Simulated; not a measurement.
# Scatterers in a linear Cu chain, part 2 of 6

Aim: how strongly do single defects scatter electrons in this chain?

DFT RPBE, plane waves, PAW; relaxation of a chain's period (the session's first sound run).

So far. Step 2 (Relaxation of atoms and period): The cell's length comes to 2.344 Å with no moment.

**3. The wire at its relaxed period**

This step: DFT RPBE, plane waves, PAW; channels and complex bands of a perfect chain.

At the relaxed period the Bloch states of the perfect chain are found at each energy: those that move forward count the open channels, and those that decay describe how a disturbance dies away inside the wire itself. An energy step of 0.035 eV is under the 0.039 eV that the program asks for its thermal average at 300 K.

Contents of input.yaml:

```yaml
crystal:
  lattice:
    - [7.5, 0.0, 0.0]
    - [0.0, 7.5, 0.0]
    - [0.0, 0.0, 2.3442388202]
  atoms:
    - { symbol: Cu, position: [0.5, 0.5, 0.0] }
kpoints:
  mp_grid: { grid: [1, 1, 35] }
scf:
  occupations: { method: fermi_dirac, width: 0.05 }
hamiltonian:
  xc: rpbe
output:
  transmission:
    e_range: [-2, 2]
    de: 0.035
    kmesh: [1, 1]
    reduced_basis: true
    leads: [[0, 0]]
```

The run is started by

```
> dft run input.yaml --threads 4 --pin off --max-ram 8192MiB --backend cpu --events-out ev --progress --plain --runs-dir out
```

Numbers of over 12 decimals in the logs are rounded to 6 here.

The program printed:

```text
[...]
Crystal: 1 atoms, lattice volume = 131.863 Å³
Basis set: ecut = 420 eV, 2551 PW (Γ)
Bands: 14, of which v1, the nominal top of the filled ones, is band 10 counted from 1 (9 counted from 0)
Symmetry: 16 space group operations
[...]
k-points: 18 of 35
[...]
SCF iter   1: F=—  HF=-6628.668567 eV  |F-HF|=—  |Δ(HF+E_count)|=         —  Δρ=5.85e-3  dr2=2.84e-2  ethr=1.77e-3  ⟨swp⟩=5.1  Hψ=1428  notcnv=0
[...]
SCF iter   6: F=-6628.669560 eV  HF=-6628.669560 eV  |F-HF|=5.88e-8  |Δ(HF+E_count)|=   5.58e-8  Δρ=8.62e-6  dr2=5.62e-8  ethr=5.26e-10  ⟨swp⟩=5.8  Hψ=930  notcnv=0
SCF 1 converged in 6 iterations: F = -6628.669560 eV  dr2 = 5.62e-8
[...]
transmission: 3 of 18 steps passed
transmission: 6 of 18 steps passed
[...]
transmission: 18 of 18 steps passed
SCF converged after 6 iterations
Free energy (F): -6628.669560 eV
[...]
Internal energy: -6628.654912 eV  (E = F + TS)
E sigma→0 (E₀):  -6628.662236 eV
Entropy (-TS):   -0.014648 eV (-14.648 meV/atom)
Fermi energy:    -3.182591 eV
[...]
--- Band table (eV; the first three rows and the last of 18) ---
  k-point 0: bands = [... 6 lower, -3.9801, -3.9771, -3.2682, -3.2682, -0.0192, -0.0192, 1.2439, 2.5859]
  k-point 1: bands = [... 6 lower, -3.9773, -3.9744, -3.2869, -3.2869, 0.0136, 0.0136, 1.2652, 2.6076]
  k-point 2: bands = [... 6 lower, -3.9692, -3.9664, -3.3407, -3.3407, 0.1100, 0.1100, 1.3292, 2.6728]
  k-point 17: bands = [... 6 lower, -3.6435, -3.6431, -3.3269, 0.7662, 3.4686, 6.4543, 6.4543, 7.5886]
--- Transmission ---
  basis      : 497 plane waves across, 3 finite elements along
  points     : 1, standing for a mesh of 1 x 1
  filling    : by the input's occupations and mesh, since the crystals that have channels conduct as metals do. If one of these is a semiconductor, that mesh has misplaced its level
  energies   : 115 from -2.000000 to 1.990000 eV about the Fermi level, 0.035000 eV apart; the leads are filled to 0.000000 eV, and channels, transmission and decay are at -0.005000 eV
  crystal 0  : Cu1, at the sites [0, 0], period 2.3442 Å: whole cells are its period
    offset         : up to 0.0000 Å between an atom of the period and one for which it stands
    filled         : 41.8 meV over the level at which it is neutral
    channels       : 1.000000e0 a spin
    conductance    : 1.4797e14 S/m² at 300 K; may be off by some 0.0 % by where its bands' edges are placed, 23.8 % from the distance to neutral
```

Wall time 13 s (4 threads of Arm Neoverse N1, shared host); peak memory 0.43 GiB.

This step gave:

| Item | Value |
| --- | --- |
| energy at zero smearing | -6628.6622 eV |
| channels at the energy nearest the Fermi level, one spin | 1 |
| conductance of the lead as this run defines it | 1.074 G₀ |
| band gap | 0 eV |

The open channels of the lead, one spin by energy, zero at the Fermi level:

energy (eV), open channels of the lead, one spin and a bar from the least value:
```
   -2.000       1.00 
   -1.790       1.00 
   -1.615       1.00 
   -1.405       3.00 ############
   -1.195       3.00 ############
   -0.985       3.00 ############
   -0.810       4.00 ##################
   -0.600       6.00 ##############################
   -0.390       4.00 ##################
   -0.215       4.00 ##################
   -0.005       1.00 
    0.205       1.00 
    0.415       1.00 
    0.590       1.00 
    0.800       1.00 
    1.010       1.00 
    1.185       1.00 
    1.395       1.00 
    1.605       1.00 
    1.815       1.00
```

The slowest values at each energy, most degenerate partners merged, listed up to 1.5 1/Å. The Im kz of the slowest decaying states by energy, zero at the Fermi level:

```csv
energy (eV),decay 1 (Å⁻¹),decay 2 (Å⁻¹),decay 3 (Å⁻¹),decay 4 (Å⁻¹)
-2.000,0.509,0.734,1.16,1.18
-1.790,0.363,0.662,1.09,1.11
-1.615,0.143,0.592,1.03,1.04
-1.405,0.491,0.928,0.938,1.28
-1.195,0.353,0.793,0.802,1.26
-0.985,0.0617,0.583,0.591,1.24
-0.810,0.162,0.181,1.22,1.25
-0.600,1.19,1.24,1.35,-
-0.390,0.379,0.380,1.17,1.22
-0.215,0.666,0.666,1.14,1.21
-0.005,0.155,0.256,0.854,0.854
0.205,0.279,0.406,0.984,0.984
0.415,0.346,0.509,1.06,1.08
0.590,0.383,0.577,1.04,1.15
0.800,0.412,0.646,1.01,1.13
1.010,0.43,0.704,0.978,1.12
1.185,0.437,0.746,0.952,1.11
1.395,0.439,0.791,0.921,1.10
1.605,0.432,0.832,0.888,1.07
1.815,0.419,0.853,0.868,1.04
```

By hand: the program gives 1.4797 × 10^14 S/m² over the cell's cross-section of 56.25 Å² = 5.625 × 10^-19 m², so one cell conducts 8.323 × 10^-5 S. Divided by G0 = 2e²/h = 7.748 × 10^-5 S this is 1.07 G0, a resistance of 12.0 kΩ.

At the computed energy nearest the Fermi level there are 1 channel a spin, and the thermal average gives 1.07 G₀.

**4. Relaxation of the scattering region, 13 atoms, spin collinear, defect one Cu replaced by Ru**

This step: DFT RPBE, plane waves, PAW; relaxation of a junction in a chain, ends held.

System of this step: linear Cu chain, one Cu replaced by Ru. The cell holds 13 atoms: 12 Cu and 1 Ru. Its edges and angles: a = 7.500 Å, b = 7.500 Å, c = 30.727 Å, α = 90.0°, β = 90.0°, γ = 90.0°. Regions: held atoms, 7 atoms (7 Cu); free atoms, 6 atoms (5 Cu and 1 Ru). Vacuum lies along a and b. The structure's axis is c.

6 atoms at the defect are free to relax, while 7 stay where the perfect chain has them, so that the ends still repeat as a lead.

Contents of input.yaml:

```yaml
crystal:
  lattice:
    - [7.5, 0.0, 0.0]
    - [0.0, 7.5, 0.0]
    - [0.0, 0.0, 30.7271046627]
  atoms:
    - { symbol: Cu, position: [0.5, 0.5, 0.0] }
    - { symbol: Cu, position: [0.5, 0.5, 0.076292213] }
    - { symbol: Cu, position: [0.5, 0.5, 0.152584426] }
    - { symbol: Cu, position: [0.5, 0.5, 0.22887664] }
    - { symbol: Cu, position: [0.5, 0.5, 0.305168853] }
    - { symbol: Cu, position: [0.5, 0.5, 0.381461066] }
    - { symbol: Ru, position: [0.5, 0.5, 0.461853893], spin: 2.0 }
    - { symbol: Cu, position: [0.5, 0.5, 0.542246721] }
    - { symbol: Cu, position: [0.5, 0.5, 0.618538934] }
    - { symbol: Cu, position: [0.5, 0.5, 0.694831147] }
    - { symbol: Cu, position: [0.5, 0.5, 0.77112336] }
    - { symbol: Cu, position: [0.5, 0.5, 0.847415574] }
    - { symbol: Cu, position: [0.5, 0.5, 0.923707787] }
magnetization:
  spin_polarized: true
kpoints:
  mp_grid: { grid: [1, 1, 2] }
scf:
  occupations: { method: fermi_dirac, width: 0.05 }
hamiltonian:
  xc: rpbe
relax:
  constraints: [{ sites: [0, 1, 2, 3, 10, 11, 12] }]
  f_tol: 0.03
  max_steps: 40
```

The program printed:

```text
Warning: crystal.symmetry: narrowed to the stabiliser of the relax constraints — unitary ops 16 → 8; lowered at sites 3, 9 (the operations that carried what is held of a site onto what its image site leaves free; the constrained walk keeps no symmetry that its constraints do not admit)
[...]
Crystal: 13 atoms, lattice volume = 1728.400 Å³
Basis set: ecut = 420 eV, 33815 PW (Γ), exchange–correlation on 108×108×432 points (8 copies of the dense FFT grid, shifted against one another)
Bands: 148, of which v1, the nominal top of the filled ones, is band 122 counted from 1 (121 counted from 0)
Symmetry: 8 space group operations
k-points: 2
[...]
Starting moments: Σ|m| = 2 μB on 1 of 13 sites
[...]
SCF iter   1: F=—  HF=-85427.024041 eV  |F-HF|=—  |Δ(HF+E_count)|=         —  Δρ=2.67e-2 (↑1.85e-2 ↓2.67e-2)  dr2=2.40e1  dr2_m=6.84e-1  M=3.143 μB ∫|m|=3.425 μB  β_m=0.30  ethr=3.10e-3  ⟨swp⟩=7.2  Hψ=2490  notcnv=0  defer=5
[...]
SCF iter  18: F=-85425.699431 eV  HF=-85425.699448 eV  |F-HF|=1.77e-5  |Δ(HF+E_count)|=   3.58e-6  Δρ=1.83e-5 (↑1.53e-5 ↓1.83e-5)  dr2=1.49e-5  dr2_m=7.19e-7  M=4.102 μB ∫|m|=4.316 μB  ethr=2.90e-9  ⟨swp⟩=3.2  Hψ=1573  notcnv=0
SCF 1 converged in 18 iterations: F = -85425.699431 eV  dr2 = 1.49e-5
[...]
relax step   1: F+E_penalty+E_count = -85425.69943055 eV  Δ(F+E_penalty+E_count) = +0.000e0 eV  max|allowed force component| = 3.265e-1 eV/Å  Δτ_max = 0.0000 Å  (18 SCF iters, dr2 threshold 2.25e-5 eV, accepted)
[...]
Starting moments: Σ|m| = 2 μB on 1 of 13 sites; this step starts from the density that it was given
[...]
SCF iter  12: F=-85425.715442 eV  HF=-85425.715446 eV  |F-HF|=4.74e-6  |Δ(HF+E_count)|=   1.84e-6  Δρ=6.99e-6 (↑4.58e-6 ↓6.99e-6)  dr2=6.07e-6  dr2_m=1.06e-7  M=4.098 μB ∫|m|=4.318 μB  ethr=2.73e-9  ⟨swp⟩=3.0  Hψ=1354  notcnv=0
SCF 2 converged in 12 iterations: F = -85425.715442 eV  dr2 = 6.07e-6
relax step   2: F+E_penalty+E_count = -85425.71544170 eV  Δ(F+E_penalty+E_count) = -1.601e-2 eV  max|allowed force component| = 1.364e-1 eV/Å  Δτ_max = 0.0371 Å  (12 SCF iters, dr2 threshold 6.66e-6 eV, accepted)
SCF iter   1: F=—  HF=-85425.719111 eV  |F-HF|=—  |Δ(HF+E_count)|=         —  Δρ=7.20e-4 (↑2.55e-4 ↓7.20e-4)  dr2=8.93e-3  dr2_m=2.53e-3  M=4.108 μB ∫|m|=4.323 μB  β_m=0.65  ethr=3.44e-5  ⟨swp⟩=5.0  Hψ=1238  notcnv=0  defer=68
[...]
SCF iter  12: F=-85425.718903 eV  HF=-85425.718903 eV  |F-HF|=4.01e-7  |Δ(HF+E_count)|=   8.62e-7  Δρ=4.54e-6 (↑3.07e-6 ↓4.54e-6)  dr2=1.12e-6  dr2_m=8.05e-8  M=4.094 μB ∫|m|=4.320 μB  ethr=4.77e-10  ⟨swp⟩=2.0  Hψ=1789  notcnv=0
SCF 3 converged in 12 iterations: F = -85425.718903 eV  dr2 = 1.12e-6
relax step   3: F+E_penalty+E_count = -85425.71890271 eV  Δ(F+E_penalty+E_count) = -3.461e-3 eV  max|allowed force component| = 1.208e-2 eV/Å  Δτ_max = 0.0275 Å  (12 SCF iters, dr2 threshold 1.16e-6 eV, accepted)
[...]
SCF iter  10: F=-85425.718904 eV  HF=-85425.718904 eV  |F-HF|=5.97e-8  |Δ(HF+E_count)|=   5.43e-9  Δρ=1.28e-6 (↑4.28e-7 ↓1.28e-6)  dr2=6.65e-8  dr2_m=1.00e-8  M=4.093 μB ∫|m|=4.321 μB  ethr=8.06e-12  ⟨swp⟩=1.0  Hψ=1480  notcnv=0
SCF 4 converged in 10 iterations: F = -85425.718904 eV  dr2 = 6.65e-8
relax step   4: F+E_penalty+E_count = -85425.71890399 eV  Δ(F+E_penalty+E_count) = -1.277e-6 eV  max|allowed force component| = 1.194e-2 eV/Å  Δτ_max = 0.0000 Å  (10 SCF iters, accepted)
SCF converged after 10 iterations
Magnetization: 4.0929 μB (124.0465 up, 119.9535 down)
Absolute magnetization: 4.3215 μB (∫|ρ↑−ρ↓|, with the PAW one-centre terms)
[...]
Per-site moments (μB) at R_I (Å): [(0.020051, 0.966999), (0.017184, 0.966999), (0.018989, 0.966999), (0.037580, 0.966999), (0.071278, 0.973714), (0.256038, 0.973714), (2.333570, 0.996743), (0.256149, 0.973686), (0.071580, 0.973686), (0.037641, 0.976351), (0.018285, 0.966999), (0.016973, 0.966999), (0.020022, 0.966999)]
Free energy (F): -85425.718904 eV
[...]
Internal energy: -85425.566230 eV  (E = F + TS)
E sigma→0 (E₀):  -85425.642567 eV
Entropy (-TS):   -0.152674 eV (-11.744 meV/atom)
Fermi energy:    -3.000989 eV
[...]
--- Forces (eV/Å), atoms counted from 1 ---
  atom   1  Cu    -0.00000000     0.00000000    -0.00906169
  atom   2  Cu     0.00000000     0.00000000    -0.00038876
  atom   3  Cu     0.00000000     0.00000000    -0.00685494
  atom   4  Cu     0.00000000     0.00000000     0.09366046
  atom   5  Cu    -0.00000000     0.00000000     0.00810288
  atom   6  Cu    -0.00000000     0.00000000    -0.01194276
  atom   7  Ru    -0.00000000     0.00000000    -0.00002114
  atom   8  Cu     0.00000000     0.00000000     0.01124917
  atom   9  Cu    -0.00000000     0.00000000    -0.00586904
  atom  10  Cu    -0.00000000     0.00000000     0.00030152
  atom  11  Cu    -0.00000000     0.00000000    -0.08364249
  atom  12  Cu     0.00000000     0.00000000    -0.00535496
  atom  13  Cu    -0.00000000     0.00000000     0.00983350
  max |Σ_I F_I| component: 1.17e-5 eV/Å
--- Relaxed structure (4 steps of the walk, 4 accepted, 0 SCFs on fresh bases) ---
  F+E_penalty+E_count = -85425.71890399 eV   max|allowed force component| = 1.194e-2 eV/Å
  atoms:
    - { symbol: Cu, position: [0.5, 0.5, -1.1538460251361635e-10] }
    - { symbol: Cu, position: [0.5, 0.5, 0.076292] }
    - { symbol: Cu, position: [0.5, 0.5, 0.152584] }
    - { symbol: Cu, position: [0.5, 0.5, 0.228877] }
    - { symbol: Cu, position: [0.5, 0.5, 0.306039] }
    - { symbol: Cu, position: [0.5, 0.5, 0.382861] }
    - { symbol: Ru, position: [0.5, 0.5, 0.461504] }
    - { symbol: Cu, position: [0.5, 0.5, 0.540143] }
    - { symbol: Cu, position: [0.5, 0.5, 0.616963] }
    - { symbol: Cu, position: [0.5, 0.5, 0.694093] }
    - { symbol: Cu, position: [0.5, 0.5, 0.771123] }
    - { symbol: Cu, position: [0.5, 0.5, 0.847416] }
    - { symbol: Cu, position: [0.5, 0.5, 0.923708] }
```

Run time: 3.2 min. Hardware: 4 threads; peak memory 3.9 GiB.

The steps of the relaxation:

```csv
step,energy less that of the first step (eV),largest force component (eV/Å)
1,0.0000,0.3265
2,-0.0160,0.1364
3,-0.0195,0.0121
4,-0.0195,0.0119
```

The atoms that moved most (Å):

```csv
atom,dx,dy,dz,length
Cu8,0.000,0.000,-0.065,0.065
Cu9,0.000,0.000,-0.048,0.048
Cu6,0.000,0.000,0.043,0.043
Cu5,0.000,0.000,0.027,0.027
Cu10,0.000,0.000,-0.023,0.023
Ru7,0.000,0.000,-0.011,0.011
```

Numbers from this step:

* energy at zero smearing: -85425.6426 eV
* total moment: 4.093 μB
* absolute moment: 4.322 μB

Site moment by atom:

```csv
atom,site moment (μB)
Cu1,0.02
Cu2,0.02
Cu3,0.02
Cu4,0.04
Cu5,0.07
Cu6,0.26
Ru7,2.33
Cu8,0.26
Cu9,0.07
Cu10,0.04
Cu11,0.02
Cu12,0.02
Cu13,0.02
```

The largest force component on a free atom ends at 0.012 eV/Å, under the limit of 0.03. Ru ends nearest to Cu at 2.42 Å and Cu at 2.42 Å; its sphere holds +2.33 μB.

(Continued in part 3 of 6.)

[Logs are printed without paths, hosts, clocks, repeated set-up lines and the standing remarks that a program may print on its own settings, such as how far it seeks lower states.]

[Hosts, paths, dates, database ids (printed as entryN), source tags and the programs' standing remarks are cut or masked in the printed files.]
